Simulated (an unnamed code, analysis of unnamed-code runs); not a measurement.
**Li5NbO5 (C2/m), nudged elastic band: V_Li hop (2.6 Å) (q = 0)**

Wanted: path and barrier of a jump of Li in Li5NbO5 (C2/m) at charge 0. The case: V_Li hop (2.6 Å), in a cell of 88 host atoms with 1 Li taken out.

Main program and level: unnamed code; plane-wave PAW DFT, PBEsol; nudged elastic band between two relaxed defect structures.

This is a report of a sequence of runs, with most program output left out.

## (1) The structure

The cell holds 87 atoms: 39 Li, 8 Nb and 40 O. Its edges and angles: a = 10.448 Å, b = 10.448 Å, c = 11.553 Å, α = 107.3°, β = 107.3°, γ = 45.1°. It derives from Li5NbO5 (space group C2/m). Nearest the centre at fractional (0.250, 0.500, 0.499): Li36 at 1.29 Å, O17 at 1.54 Å, O32 at 1.54 Å, Li26 at 2.35 Å, Li11 at 2.37 Å, O7 at 2.49 Å, O42 at 2.51 Å, O41 at 2.60 Å.

The cell's shortest repeat is 8.0 Å.

## (2) Relaxation of the start point, charge 0

The ends come first: from an unrelaxed start the top is counted from too high an energy, and the barrier comes out too low. Small random displacements break the symmetry of the ideal sites, so that the defect can distort if it gains by it. The cell holds an odd number of electrons, so the run is spin-polarised with the moment held at 1 μB.

q0_M1.start/input.yaml

```yaml
crystal:
  lattice:
    - [9.64854378, -4.00795932, 0.00669279]
    - [9.64854378, 4.00795932, 0.00669279]
    - [-3.7205883, 0.0, 10.93780668]
  atoms:
    - { symbol: Li, position: [0.35558637, 0.35558637, 0.17163026] }
    - { symbol: Li, position: [0.0, 0.0, 0.25] }
    - { symbol: Li, position: [0.1547062, 0.1547062, 0.06894537] }
    - { symbol: Li, position: [0.14441363, 0.14441363, 0.32836974] }
    - { symbol: Nb, position: [0.0, 0.0, 0.0] }
    - { symbol: O, position: [0.42680537, 0.42680537, 0.08691874] }
    - { symbol: O, position: [0.42117347, 0.42117347, 0.34089219] }
    - { symbol: O, position: [0.25, 0.25, 0.0] }
[... 75 atom lines left out ...]
    - { symbol: O, position: [0.92117347, 0.92117347, 0.84089219] }
    - { symbol: O, position: [0.75, 0.75, 0.5] }
    - { symbol: O, position: [0.57882653, 0.57882653, 0.65910781] }
    - { symbol: O, position: [0.57319463, 0.57319463, 0.91308126] }
basis:
  ecutwfc: 420
  xc_grid: 2
hamiltonian:
  xc: pbesol
kpoints:
  mp_grid: { grid: [1, 1, 1], shift: [0.25, 0.25, 0.25] }
magnetization:
  spin_polarized: true
  initial_magnetization: 1
  spin_locking: { lock_magnetization: hard }
scf:
  occupations: { method: fixed }
  max_iter: 150
output:
  forces: true
relax:
  f_tol: 0.02
  max_steps: 70
  random_displacement: { amplitude: 0.03, seed: 6597 }
```

Started as:

```
> dft run input.yaml --threads 32 --pin off --max-ram 84787MiB --backend cuda --events-out ev --progress --plain --runs-dir out --max-vram 78GiB
```

The job ended after 19 s (1 × NVIDIA GB200 with 32 threads of Arm Neoverse V2, shared host; peak memory 1.6 GiB).

Step by step:

```tsv
step	energy less that of the first step (eV)	largest force component (eV/Å)
1	0.0000	1.9788
9	-1.0560	0.2524
17	-1.0663	0.0348
19	-1.0669	0.0093
```

Relaxation step 17 was tried and not accepted.

The atoms that moved most (Å, from the sites as typed, ahead of the random displacement, the mean shift of all atoms taken out):

```tsv
atom	dx	dy	dz	length
O19	-0.227	-0.023	0.105	0.251
O85	-0.195	-0.011	0.132	0.236
O54	-0.022	-0.155	-0.007	0.157
O32	-0.031	0.137	-0.001	0.141
Nb82	-0.044	0.082	-0.100	0.137
O8	0.129	-0.012	0.042	0.136
O17	0.106	-0.010	0.081	0.134
O7	0.095	0.000	-0.074	0.120
```

Neighbours of Li36 at the end:

```tsv
atom	distance (Å)
O32	1.983
O42	2.032
O17	2.059
O83	2.063
O41	2.209
Li67	2.585
Li11	2.626
Li77	2.672
Li26	2.703
```

This step gave:

```
free energy                                                                                       : -66410.2885 eV
total moment                                                                                      : 1 μB
integral of the absolute spin density                                                             : 1.182 μB
spin contamination                                                                                : 0.002842
r.m.s. move of the farther half of the atoms                                                      : 0.05346 Å
largest move from the ideal geometry of this structure, a common shift of the far atoms taken out : 0.2497 Å
```

The relaxation gained 1.067 eV and ended with a largest force component of 0.0093 eV/Å.

## (3) Relaxation of the end point, charge 0

The end point is relaxed in the same cell and settings, so that the two energies compare. Atoms more than 3.2 Å from the middle of the hop start where the first relaxation left them, the nearer ones on or close to their ideal places, with small random displacements.

q0_M1.end/input.yaml

```yaml
crystal:
  lattice:
    - [9.64854378, -4.00795932, 0.00669279]
    - [9.64854378, 4.00795932, 0.00669279]
    - [-3.7205883, 0.0, 10.93780668]
  atoms:
    - { symbol: Li, position: [0.35408392, 0.35258347, 0.16761109] }
    - { symbol: Li, position: [0.00298998, -0.00219409, 0.24905537] }
[... 4 atom lines left out ...]
    - { symbol: O, position: [0.42117347, 0.42117347, 0.34089219] }
[... 3 atom lines left out ...]
    - { symbol: Li, position: [0.35558637, 0.35558637, 0.67163026] }
[... 5 atom lines left out ...]
    - { symbol: O, position: [0.42680537, 0.42680537, 0.58691874] }
[... 1 atom line left out ...]
    - { symbol: O, position: [0.25, 0.25, 0.5] }
[... 6 atom lines left out ...]
    - { symbol: Li, position: [0.14441363, 0.64441363, 0.32836974] }
[... 5 atom lines left out ...]
    - { symbol: O, position: [0.07319463, 0.57319463, 0.41308126] }
[... 3 atom lines left out ...]
    - { symbol: Li, position: [0.346142, 0.346142, 0.429876] }
[... 1 atom line left out ...]
    - { symbol: Nb, position: [0.0, 0.5, 0.5] }
[... 2 atom lines left out ...]
    - { symbol: O, position: [0.25, 0.75, 0.5] }
    - { symbol: O, position: [0.07882653, 0.57882653, 0.65910781] }
[... 24 atom lines left out ...]
    - { symbol: Li, position: [0.8452938, 0.8452938, 0.43105463] }
[... 14 atom lines left out ...]
    - { symbol: Nb, position: [0.5, 0.5, 0.5] }
[... 4 atom lines left out ...]
    - { symbol: O, position: [0.57432237, 0.5737658, 0.91328886] }
basis:
  ecutwfc: 420
  xc_grid: 2
hamiltonian:
  xc: pbesol
kpoints:
  mp_grid: { grid: [1, 1, 1], shift: [0.25, 0.25, 0.25] }
magnetization:
  spin_polarized: true
  initial_magnetization: 1
  spin_locking: { lock_magnetization: hard }
scf:
  occupations: { method: fixed }
  max_iter: 150
output:
  forces: true
relax:
  f_tol: 0.02
  max_steps: 70
  random_displacement: { amplitude: 0.01, seed: 6597 }
```

The job ended after 24 s (1 × NVIDIA GB200 with 32 threads; peak memory 1.6 GiB; 1.7 min of CPU time).

Step by step:

```tsv
step	energy less that of the first step (eV)	largest force component (eV/Å)
1	0.0000	2.0427
9	-1.0240	0.0328
17	-1.0489	0.1032
24	-1.0528	0.0183
```

The atoms that moved most (Å, from the sites as typed, ahead of the random displacement):

```tsv
atom	dx	dy	dz	length
O63	0.158	-0.010	-0.214	0.266
O85	0.153	-0.011	-0.213	0.263
O41	0.224	0.022	-0.107	0.249
O8	-0.238	-0.002	-0.056	0.244
O30	-0.238	-0.002	-0.053	0.244
O52	-0.217	-0.004	-0.041	0.221
O74	-0.215	-0.004	-0.043	0.220
O83	0.013	0.166	0.023	0.168
```

Neighbours of Li36 at the end:

```tsv
atom	distance (Å)
O17	1.982
O7	2.030
O32	2.060
O54	2.063
O19	2.213
Li58	2.584
Li26	2.625
Li48	2.670
Li11	2.704
```

Read from the output:

```yaml
free_energy: -66410.2885 eV
total_moment: 1 μB
integral_of_the_absolute_spin_density: 1.183 μB
spin_contamination: 0.002822
r_m_s_move_of_the_farther_half_of_the_atoms: 0.05377 Å
largest_move_from_the_ideal_geometry_of_this_structure_a_common_shift_of_the_far_atoms_taken_out: 0.2490 Å
```

The relaxation gained 1.053 eV and ended with a largest force component of 0.018 eV/Å. The end lies within 1 meV of the start.

## (4) Nudged elastic band, charge 0

5 movable images are laid between the ends on a pair-potential path, which keeps atoms from colliding in the first guess. Each image feels the true force across the path and a spring force along it. The highest image is set to climb to the top of the path.

This step: plane-wave PAW DFT, PBEsol; nudged elastic band between two relaxed defect structures.

q0_M1.neb/input.yaml

```yaml
crystal:
  lattice:
    - [9.64854378, -4.00795932, 0.00669279]
    - [9.64854378, 4.00795932, 0.00669279]
    - [-3.7205883, 0.0, 10.93780668]
  atoms:
    - { symbol: Li, position: [0.35417729, 0.3528254, 0.16746947] }
    - { symbol: Li, position: [0.00308335, -0.00195215, 0.24891375] }
    - { symbol: Li, position: [0.1542375, 0.15035429, 0.07011054] }
    - { symbol: Li, position: [0.14545095, 0.14250681, 0.32986755] }
    - { symbol: Nb, position: [-0.01292068, 0.01135396, -0.00118759] }
    - { symbol: O, position: [0.42775621, 0.42679829, 0.08524505] }
    - { symbol: O, position: [0.42495264, 0.42491676, 0.33387215] }
    - { symbol: O, position: [0.25905534, 0.25603857, 0.00358561] }
    - { symbol: O, position: [0.07842651, 0.07786717, 0.15940948] }
    - { symbol: O, position: [0.07362602, 0.07150563, 0.41225489] }
    - { symbol: Li, position: [0.35941182, 0.35695408, 0.66971587] }
    - { symbol: Li, position: [0.34579546, 0.34265552, 0.93041219] }
    - { symbol: Li, position: [0.00263926, -0.0013216, 0.74817391] }
    - { symbol: Li, position: [0.15521222, 0.15303911, 0.57106076] }
    - { symbol: Li, position: [0.14310515, 0.14030633, 0.82476394] }
    - { symbol: Nb, position: [-0.01114324, 0.01040951, 0.49794807] }
    - { symbol: O, position: [0.43511827, 0.43255185, 0.59407533] }
    - { symbol: O, position: [0.42228003, 0.42183406, 0.8413905] }
    - { symbol: O, position: [0.24302258, 0.23743377, 0.50937951] }
    - { symbol: O, position: [0.07910351, 0.07799132, 0.65916244] }
    - { symbol: O, position: [0.07340432, 0.07284559, 0.91230541] }
    - { symbol: Li, position: [0.35346991, 0.85697704, 0.17091799] }
    - { symbol: Li, position: [0.34587264, 0.84696461, 0.43418117] }
    - { symbol: Li, position: [0.00110297, 0.49987814, 0.24905542] }
    - { symbol: Li, position: [0.14966858, 0.65492565, 0.06946622] }
    - { symbol: Li, position: [0.1447517, 0.63669245, 0.325571] }
    - { symbol: Nb, position: [0.01034089, 0.48768013, -0.00158808] }
    - { symbol: O, position: [0.4259851, 0.92857504, 0.08647122] }
    - { symbol: O, position: [0.42109723, 0.92407216, 0.3404502] }
    - { symbol: O, position: [0.25411551, 0.75762945, 0.00082944] }
    - { symbol: O, position: [0.07834487, 0.57871644, 0.15953956] }
    - { symbol: O, position: [0.05451759, 0.58884412, 0.41268614] }
    - { symbol: Li, position: [0.35366016, 0.85327893, 0.66919667] }
    - { symbol: Li, position: [0.34211667, 0.84674617, 0.93181165] }
    - { symbol: Li, position: [-0.00120012, 0.49977011, 0.74844957] }
    - { symbol: Li, position: [0.15869899, 0.65163192, 0.56614615] }
    - { symbol: Li, position: [0.14162689, 0.64421376, 0.82557911] }
    - { symbol: Nb, position: [0.01267614, 0.49152999, 0.49776741] }
    - { symbol: O, position: [0.42819424, 0.92376081, 0.58935496] }
    - { symbol: O, position: [0.41907988, 0.9232138, 0.84235677] }
    - { symbol: O, position: [0.25243288, 0.75332854, 0.50611892] }
    - { symbol: O, position: [0.08460983, 0.576332, 0.65634934] }
    - { symbol: O, position: [0.07226155, 0.57335578, 0.91090521] }
    - { symbol: Li, position: [0.85473005, 0.35569295, 0.17089226] }
    - { symbol: Li, position: [0.84500692, 0.34844159, 0.43379578] }
    - { symbol: Li, position: [0.49628418, 0.0050263, 0.2490179] }
    - { symbol: Li, position: [0.6504276, 0.1542642, 0.06946106] }
    - { symbol: Li, position: [0.63278097, 0.14869404, 0.32563645] }
    - { symbol: Nb, position: [0.50980686, -0.01166347, -0.0014177] }
    - { symbol: O, position: [0.9274056, 0.42698121, 0.08627082] }
    - { symbol: O, position: [0.92406353, 0.42097235, 0.34045636] }
    - { symbol: O, position: [0.75374259, 0.25779509, 0.00067397] }
    - { symbol: O, position: [0.57768544, 0.07953285, 0.15958827] }
    - { symbol: O, position: [0.59144494, 0.05270043, 0.41216475] }
    - { symbol: Li, position: [0.85080154, 0.35709968, 0.66876303] }
    - { symbol: Li, position: [0.84290686, 0.34578061, 0.93163855] }
    - { symbol: Li, position: [0.49658727, 0.00151566, 0.7487465] }
    - { symbol: Li, position: [0.6470689, 0.16293235, 0.56541355] }
    - { symbol: Li, position: [0.6409483, 0.14482049, 0.82535494] }
    - { symbol: Nb, position: [0.50910963, -0.00455011, 0.49746273] }
    - { symbol: O, position: [0.92680866, 0.42610639, 0.58882807] }
    - { symbol: O, position: [0.92165419, 0.42038301, 0.84195302] }
    - { symbol: O, position: [0.75086907, 0.2561597, 0.50728308] }
    - { symbol: O, position: [0.57606054, 0.08479965, 0.65602325] }
    - { symbol: O, position: [0.57261753, 0.07304956, 0.91090418] }
    - { symbol: Li, position: [0.85529424, 0.85341876, 0.16949377] }
    - { symbol: Li, position: [0.85113365, 0.84744902, 0.42775345] }
    - { symbol: Li, position: [0.50541774, 0.49990578, 0.24795398] }
    - { symbol: Li, position: [0.65552907, 0.65127691, 0.07055105] }
    - { symbol: Li, position: [0.64648155, 0.6437337, 0.33029252] }
    - { symbol: Nb, position: [0.48740613, 0.51159458, -0.00039265] }
    - { symbol: O, position: [0.92741919, 0.92639419, 0.0855576] }
    - { symbol: O, position: [0.92248741, 0.92208761, 0.33994245] }
    - { symbol: O, position: [0.7578243, 0.75480199, 0.00274643] }
    - { symbol: O, position: [0.57933174, 0.57848288, 0.1601806] }
    - { symbol: O, position: [0.57507148, 0.57268025, 0.4134269] }
    - { symbol: Li, position: [0.85761466, 0.85468498, 0.66977788] }
    - { symbol: Li, position: [0.84568036, 0.84260932, 0.93066396] }
    - { symbol: Li, position: [0.5030711, 0.50056222, 0.75438202] }
    - { symbol: Li, position: [0.65821033, 0.65350375, 0.56740948] }
    - { symbol: Li, position: [0.64476492, 0.64247865, 0.82656373] }
    - { symbol: Nb, position: [0.48579402, 0.50635826, 0.49060093] }
    - { symbol: O, position: [0.92828837, 0.92582725, 0.58530143] }
    - { symbol: O, position: [0.92143587, 0.92065219, 0.84044993] }
    - { symbol: O, position: [0.74373106, 0.7409835, 0.51180268] }
    - { symbol: O, position: [0.57989489, 0.58253747, 0.65969208] }
    - { symbol: O, position: [0.57441574, 0.57400773, 0.91314725] }
basis:
  ecutwfc: 420
  xc_grid: 2
hamiltonian:
  xc: pbesol
kpoints:
  mp_grid: { grid: [1, 1, 1], shift: [0.25, 0.25, 0.25] }
magnetization:
  spin_polarized: true
  initial_magnetization: 1
  spin_locking: { lock_magnetization: hard }
scf:
  occupations: { method: fixed }
  max_iter: 150
output:
  forces: true
neb:
  images: 5
  f_tol: 0.04
  climbing: true
  initial_path: idpp
  max_iterations: 45
  order_check: false
  final_atoms:
    - { symbol: Li, position: [0.35856136, 0.35639847, 0.17424382] }
    - { symbol: Li, position: [0.00351412, -0.00100171, 0.25102253] }
[... 4 atom lines left out ...]
    - { symbol: O, position: [0.41564531, 0.42404634, 0.34342355] }
[... 3 atom lines left out ...]
    - { symbol: Li, position: [0.35537915, 0.36390102, 0.67424684] }
[... 5 atom lines left out ...]
    - { symbol: O, position: [0.44582703, 0.4114728, 0.58707401] }
[... 1 atom line left out ...]
    - { symbol: O, position: [0.24768674, 0.24697752, 0.49362142] }
[... 6 atom lines left out ...]
    - { symbol: Li, position: [0.14076137, 0.64358973, 0.33011957] }
[... 5 atom lines left out ...]
    - { symbol: O, position: [0.0650478, 0.56812315, 0.40578585] }
[... 3 atom lines left out ...]
    - { symbol: Li, position: [0.3416732, 0.34885347, 0.4335642] }
[... 1 atom line left out ...]
    - { symbol: Nb, position: [0.01456917, 0.49392715, 0.50901179] }
[... 2 atom lines left out ...]
    - { symbol: O, position: [0.2570392, 0.7630101, 0.49026336] }
    - { symbol: O, position: [0.07517979, 0.57563158, 0.66582726] }
[... 15 atom lines left out ...]
    - { symbol: Li, position: [0.6489735, 0.15294017, 0.57205349] }
[... 23 atom lines left out ...]
    - { symbol: Nb, position: [0.48746816, 0.50898652, 0.5019811] }
[... 4 atom lines left out ...]
    - { symbol: O, position: [0.57276885, 0.57350562, 0.91348311] }
```

Elapsed: 78 s, on 1 × NVIDIA GB200 with 32 threads; peak memory 2.7 GiB; 5.4 min of CPU time.

Images along the path:

```tsv
image	path (Å)	energy (eV)	Li36: x, y, z (Å)
0	0.000	0.0000	5.712, 1.976, 6.198
1	0.563	0.0782	5.646, 1.752, 6.084
2	1.125	0.4054	5.486, 1.379, 5.820
3	1.688	0.6494	5.353, 0.998, 5.486
4	2.251	0.4021	5.245, 0.619, 5.137
5	2.813	0.0756	5.104, 0.249, 4.863
6	3.375	0.0000	5.049, 0.029, 4.747
```

Read from the output:

- free energy: -66409.6392 eV
- total moment: 1 μB
- integral of the absolute spin density: 1.203 μB
- spin contamination: 0.001124
- barrier forward: 0.6493 eV
- barrier backward: 0.6493 eV
- end less start: 1.81e-6 eV
- hop length: 2.517 Å

Track of the atom that was set to move:

```tsv
image	x (Å)	y (Å)	z (Å)	nearest neighbour	distance (Å)
0	5.712	1.976	6.198	O	1.983
1	5.646	1.752	6.084	O	1.929
2	5.486	1.379	5.82	O	1.831
3	5.353	0.998	5.486	O	1.797
4	5.245	0.619	5.137	O	1.834
5	5.104	0.249	4.863	O	1.931
6	5.049	0.029	4.747	O	1.982
```

The band met its tolerance of 0.04 eV/Å after 23 iterations, with image 3 on top (the start counts as 0). Li36, which moves farthest between the ends, has 5 O at 1.98 to 2.21 Å nearest at the start and 2 O at 1.80 Å at the top.

## (5) Single point at the start point, PBEsol, denser k-mesh

Three single points on a mesh of more k-points (start, top, end) test the sampling. The start is shown; top and end are run alike.

This step: plane-wave PAW DFT, PBEsol; single point of a defect supercell on a structure of the PBEsol path.

q0_M1.start.mesh/input.yaml

```yaml
crystal:
  lattice:
    - [9.64854378, -4.00795932, 0.00669279]
    - [9.64854378, 4.00795932, 0.00669279]
    - [-3.7205883, 0.0, 10.93780668]
  atoms:
    - { symbol: Li, position: [0.35417729, 0.3528254, 0.16746947] }
    - { symbol: Li, position: [0.00308335, -0.00195215, 0.24891375] }
[... 4 atom lines left out ...]
    - { symbol: O, position: [0.42495264, 0.42491676, 0.33387215] }
[... 3 atom lines left out ...]
    - { symbol: Li, position: [0.35941182, 0.35695408, 0.66971587] }
[... 5 atom lines left out ...]
    - { symbol: O, position: [0.43511827, 0.43255185, 0.59407533] }
[... 1 atom line left out ...]
    - { symbol: O, position: [0.24302258, 0.23743377, 0.50937951] }
[... 6 atom lines left out ...]
    - { symbol: Li, position: [0.1447517, 0.63669245, 0.325571] }
[... 5 atom lines left out ...]
    - { symbol: O, position: [0.05451759, 0.58884412, 0.41268614] }
[... 3 atom lines left out ...]
    - { symbol: Li, position: [0.15869899, 0.65163192, 0.56614615] }
[... 1 atom line left out ...]
    - { symbol: Nb, position: [0.01267614, 0.49152999, 0.49776741] }
[... 2 atom lines left out ...]
    - { symbol: O, position: [0.25243288, 0.75332854, 0.50611892] }
    - { symbol: O, position: [0.08460983, 0.576332, 0.65634934] }
[... 15 atom lines left out ...]
    - { symbol: Li, position: [0.6470689, 0.16293235, 0.56541355] }
[... 23 atom lines left out ...]
    - { symbol: Nb, position: [0.48579402, 0.50635826, 0.49060093] }
[... 4 atom lines left out ...]
    - { symbol: O, position: [0.57441574, 0.57400773, 0.91314725] }
basis:
  ecutwfc: 420
  xc_grid: 2
hamiltonian:
  xc: pbesol
kpoints:
  mp_grid: { grid: [2, 2, 2], shift: [0.5, 0.5, 0.5] }
magnetization:
  spin_polarized: true
  initial_magnetization: 1
  spin_locking: { lock_magnetization: hard }
scf:
  occupations: { method: fixed }
  max_iter: 150
output:
  forces: true
  eigenvalues: true
checkpoint:
  write: "../q0_M1.start.mesh.run"
  compress: false
  write_wavefunctions: false
  write_every: 100000
```

It took 4 s on 1 × NVIDIA GB200 with 32 threads; peak memory 1.5 GiB; 19 s of CPU time.

This step gave:

| Quantity | Value |
| --- | --- |
| free energy | -66411.2356 eV |
| total moment | 1 μB |
| integral of the absolute spin density | 1.162 μB |
| spin contamination | 0.002454 |

## (6) Barrier from single points, PBEsol, denser k-mesh

Analysis of the runs above: barrier from PBEsol single points on the PBEsol path.

It gives:

- barrier forward: 0.4752 eV
- barrier backward: 0.4708 eV
- end less start: 0.004407 eV

This gives 0.475 eV against the band's 0.649 eV (backward 0.471 against 0.649 eV). On the mesh filled and empty bands overlap under fixed occupations, so these points aren't ground states and the test is void.

## (7) Single point at the start point, HSE06

A whole band with exact exchange would cost too much, so three single points on the path found stand in. The start is shown; top and end are run alike.

This step: plane-wave PAW DFT, HSE06; single point of a defect supercell on a structure of the PBEsol path.

q0_M1.start.hse06/input.yaml, as its differences from q0_M1.start.mesh/input.yaml of step 5:

```diff
@@ -37,5 +37,5 @@
 hamiltonian:
-  xc: pbesol
+  xc: hse06
 kpoints:
-  mp_grid: { grid: [2, 2, 2], shift: [0.5, 0.5, 0.5] }
+  mp_grid: { grid: [1, 1, 1], shift: [0.25, 0.25, 0.25] }
 magnetization:
@@ -51,3 +51,3 @@
 checkpoint:
-  write: "../q0_M1.start.mesh.run"
+  write: "../q0_M1.start.hse06.run"
   compress: false
```

The job ended after 20 s (1 × NVIDIA GB200 with 32 threads; peak memory 2.4 GiB; 54 s of CPU time).

Read from the output:

```yaml
free_energy: -67205.9918 eV
total_moment: 1 μB
integral_of_the_absolute_spin_density: 1.299 μB
spin_contamination: 0.01264
```

[end of part 1 of 2]

[Logs are printed without paths, hosts, clocks, repeated set-up lines and the standing remarks that a program may print on its own settings, such as how far it seeks lower states.]

[Hosts, paths, dates, database ids (printed as entryN), source tags and the programs' standing remarks are cut or masked in the printed files.]
